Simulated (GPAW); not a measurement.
**A GW run on GaSb (honeycomb monolayer) in GPAW, with inputs changed**

A base run on GaSb (honeycomb monolayer), then changed inputs.

Main program and level: GPAW 26.7.0; LDA and many-body steps on it, plane waves.

## (1) Set-up

The cell holds 2 atoms: 1 Ga and 1 Sb. Cell: a = 4.265 Å, b = 4.265 Å, c = 11.400 Å, α = 90.0°, β = 90.0°, γ = 120.0°. Vacuum lies along c.

Coordinates:

```
Ga Sb
1.0
     4.26546    0.00000    0.00000
    -2.13273    3.69399    0.00000
     0.00000    0.00000   11.40000
Ga Sb
1 1
Direct
  0.33333 0.66667 0.47102
  0.66667 0.33333 0.52896
```

The structure was relaxed with LDA. The runs that relaxed it are not among those shown. Spin-orbit coupling is left out unless a step names it.

## (2) Base

This step: GPAW 26.7.0; G0W0 on LDA, plane waves, PAW.

Now the one-shot GW correction: screening in the RPA, then the self-energy of the levels asked for.

run.py

```python
import json
import numpy as np
from gpaw.mpi import world
from gpaw.response.g0w0 import G0W0

gw = G0W0('full.gpw',
    filename='gw',
    kpts=[0],
    bands=(7, 11),
    ecut=24,
    nbands=47,
    truncation='2D',
    integrate_gamma='sphere',
    q0_correction=True,
    frequencies={'type': 'nonlinear', 'domega0': 0.15, 'omega2': 15.0},
    eta=0.1,
    nblocksmax=True)
gw.calculate()
res = {mode: {k: v for k, v in r.items() if k != 'sigma_eskwn'}
       for mode, r in gw.all_results.items()}

if world.rank == 0:
    with open('result.json', 'w') as f:
        json.dump(res, f, default=lambda x: x.tolist())
```

Run with:

```bash
mpirun -n 8 gpaw python run.py
```

Numbers of over 12 decimals in the logs are rounded to 6 here.

Output:

```text
Using integrator: PointIntegrator
NonLinearFrequencyDescriptor(from 0.000 to 49.988 eV, 141 points)
Nonperiodic BCs:  [False False  True]
Using integrator: PointIntegrator
NonLinearFrequencyDescriptor(from 0.000 to 49.988 eV, 141 points)
Nonperiodic BCs:  [False False  True]
Applying analytical 2D correction to W:
    Evaluating Gamma point contribution to W on a 17x17x1 grid
  ___  _ _ _
 |   || | | |
 | | || | | |
 |__ ||_____|
 |___|

BZ k-points: Symmetries present (total): 6

  [... matrices ...]
36 k-points: 6 x 6 x 1 Monkhorst-Pack grid + [1/12,1/12,0.000000]
7 k-points in the irreducible part of the Brillouin zone
       k-points in crystal coordinates                weights
   0:     0.00000000    0.00000000    0.00000000          1/36
   1:     0.16666667    0.00000000    0.00000000          6/36
   2:     0.33333333   -0.16666667    0.00000000          6/36
   3:     0.33333333    0.00000000    0.00000000          6/36
   4:     0.33333333    0.33333333    0.00000000          2/36
   5:     0.50000000    0.33333333    0.00000000         12/36
   6:     0.50000000    0.50000000    0.00000000          3/36

Distributing spins, k-points and bands (1 x 1 x 4) over 2 processes
Number of blocks: 4

Quasi particle states:
k-points (IBZ indices): [0]
Band range: (7, 11)
  [... matrices ...]
Computational parameters:
Plane wave cut-off: 24 eV
Number of bands: 47
Coulomb cutoff: 2D
Broadening: 0.1 eV

fxc modes: GW
Kernel: RPA
Using full-frequency real axis integration
Summing all q:

Calculating screened Coulomb potential
2D Coulomb truncation
NonLinearFrequencyDescriptor(from 0.000 to 49.988 eV, 141 points)
Removing empty qpoint cache files...

Calculating chi0 body with:
    Ground state adapter containing:
    Number of spins: 1
    Number of kpoints: 36
    Number of irreducible kpoints: 7
    Number of completely occupied states: 9
    Number of partially occupied states: 9
    Occupied states memory: 3.391479 M / cpu

    Linear response parametrization:
    q_c: [1.3877787807814457e-17, 1.3877787807814457e-17, 0.0]
    Number of frequency points: 141
    Planewave cutoff: 24.0
    Number of bands: 47
    Number of planewaves: 51
    Broadening (eta): 0.1
    comm.size: 8
    kncomm.size: 2
    blockcomm.size: 4

    Memory estimate of potentially large arrays:
        chi0_wGG: 1.399006 M / cpu
Integrating chi0 body.

Symmetries of q_c:
    Direct symmetries (Uq -> q): 6
    Indirect symmetries (TUq -> q): 6
In total 12 allowed symmetries.

  [... matrices ...]
7 groups of equivalent kpoints. 80.555556% reduction.

Integral kind: spectral function
Integrating chi0 head and wings.

Symmetries of q_c:
    Direct symmetries (Uq -> q): 6
    Indirect symmetries (TUq -> q): 6
In total 12 allowed symmetries.

  [... matrices ...]
7 groups of equivalent kpoints. 80.555556% reduction.

Integral kind: spectral function wings

Calculating chi0 body with:
    Ground state adapter containing:
    Number of spins: 1
    Number of kpoints: 36
    Number of irreducible kpoints: 7
    Number of completely occupied states: 9
    Number of partially occupied states: 9
[... the further q-points ...]

Results:
f:      Occupation numbers
eps:     KS-eigenvalues [eV]
vxc:     KS vxc [eV]
exx:     Exact exchange [eV]
sigma:   Self-energies [eV]
dsigma:  Self-energy derivatives
Z:       Renormalization factors
qp:      QP-energies [eV]

k-point 0 (0): (0.000, 0.000, 0.000)                GW
band       f     eps     vxc     exx   sigma  dsigma       Z      qp
                                                                   GW
   7   1.000  -2.261 -14.299 -15.274   1.469  -0.421   0.704  -1.914
   8   1.000  -2.261 -14.299 -15.274   1.469  -0.421   0.704  -1.914
   9   0.000  -1.200 -14.589 -10.547  -1.957  -0.405   0.712   0.285
  10   0.000   0.770  -6.589  -3.418  -2.455  -0.448   0.690   1.264
```

The job ended after 12 s (8 MPI ranks of Intel Xeon Platinum 8488C (Sapphire Rapids), shared host; peak memory 2.4 GiB; 93 s of CPU time).

Numbers from this step:

* G0W0 gap on the points computed: 2.198 eV
* least direct G0W0 gap on the computed points: 2.198 eV
* Z at the valence top: 0.7038
* Z at the conduction bottom: 0.7117
* starting gap on the mesh: 1.061 eV
* k of the valence top: 0, 0, 0
* k of the conduction bottom: 0, 0, 0

The gap on the mesh goes from 1.06 eV to 2.20 eV, a correction of +1.14 eV.

## (3) Point off the mesh

Edit run.py of step 2 so:

```diff
@@ -7,6 +7,6 @@
     filename='gw',
-    kpts=[0],
+    kpts=[[0.137, 0.291, 0]],
     bands=(7, 11),
-    ecut=24,
-    nbands=47,
+    ecut=32,
+    nbands=73,
     truncation='2D',
```

Run with:

```bash
mpirun -n 8 gpaw python run.py
```

Output:

```text

--- the script ended with ---
ValueError: Could not find k-point: [0.137, 0.291, 0]
```

Wall time 13 s (8 MPI ranks); peak memory 1.5 GiB.

The run stopped with an error after 13 s.

The program's words: ValueError: Could not find k-point: [0.137, 0.291, 0]

The fault put into this input: point off the mesh.

## (4) Side by side

Times are wall times on 8 MPI ranks of Intel Xeon Platinum 8488C (Sapphire Rapids), shared host, good to a factor of about two.

| run | mesh | bands | screening cutoff (eV) | DFT gap (eV) | gap on the mesh (eV) | direct (eV) | time |
| --- | --- | --- | --- | --- | --- | --- | --- |
| base | 6×6×1 | 47 | 24 | 1.061 | 2.198 | 2.198 | 12 s |

## (5) Results

```
base         : 2.198 eV
known limits : not at the basis limit; no spin-orbit coupling
```

Bands and cutoff are finite, so the gap is not at the basis limit. The miss can reach some tenths of an eV and take either sign; the mesh is an error of its own. These stock PAW sets were not made for GW; the filled d or f shell of Ga lies in the frozen core, which bears on start and correction. In the G0W0 run levels were corrected at 1 k point alone, so a gap called «on the mesh» is the least over those, and an edge elsewhere would be missed. Mesh or cutoff lie under what a gap needs, so these runs test behaviour and cost; their gaps are not to be quoted. The many-body steps are scalar-relativistic: spin-orbit coupling is not in them.

[Paths, hosts, dates, memory and timing lines, banners, echoed tables and standing remarks are left out of the program output.]

[Logs are printed without paths, hosts, clocks, repeated set-up lines and the standing remarks that a program may print on its own settings, such as how far it seeks lower states.]

[Runs of the session that timed out or met a known fault of the program may be left out.]

[Hosts, paths, dates, database ids (printed as entryN), source tags and the programs' standing remarks are cut or masked in the printed files.]
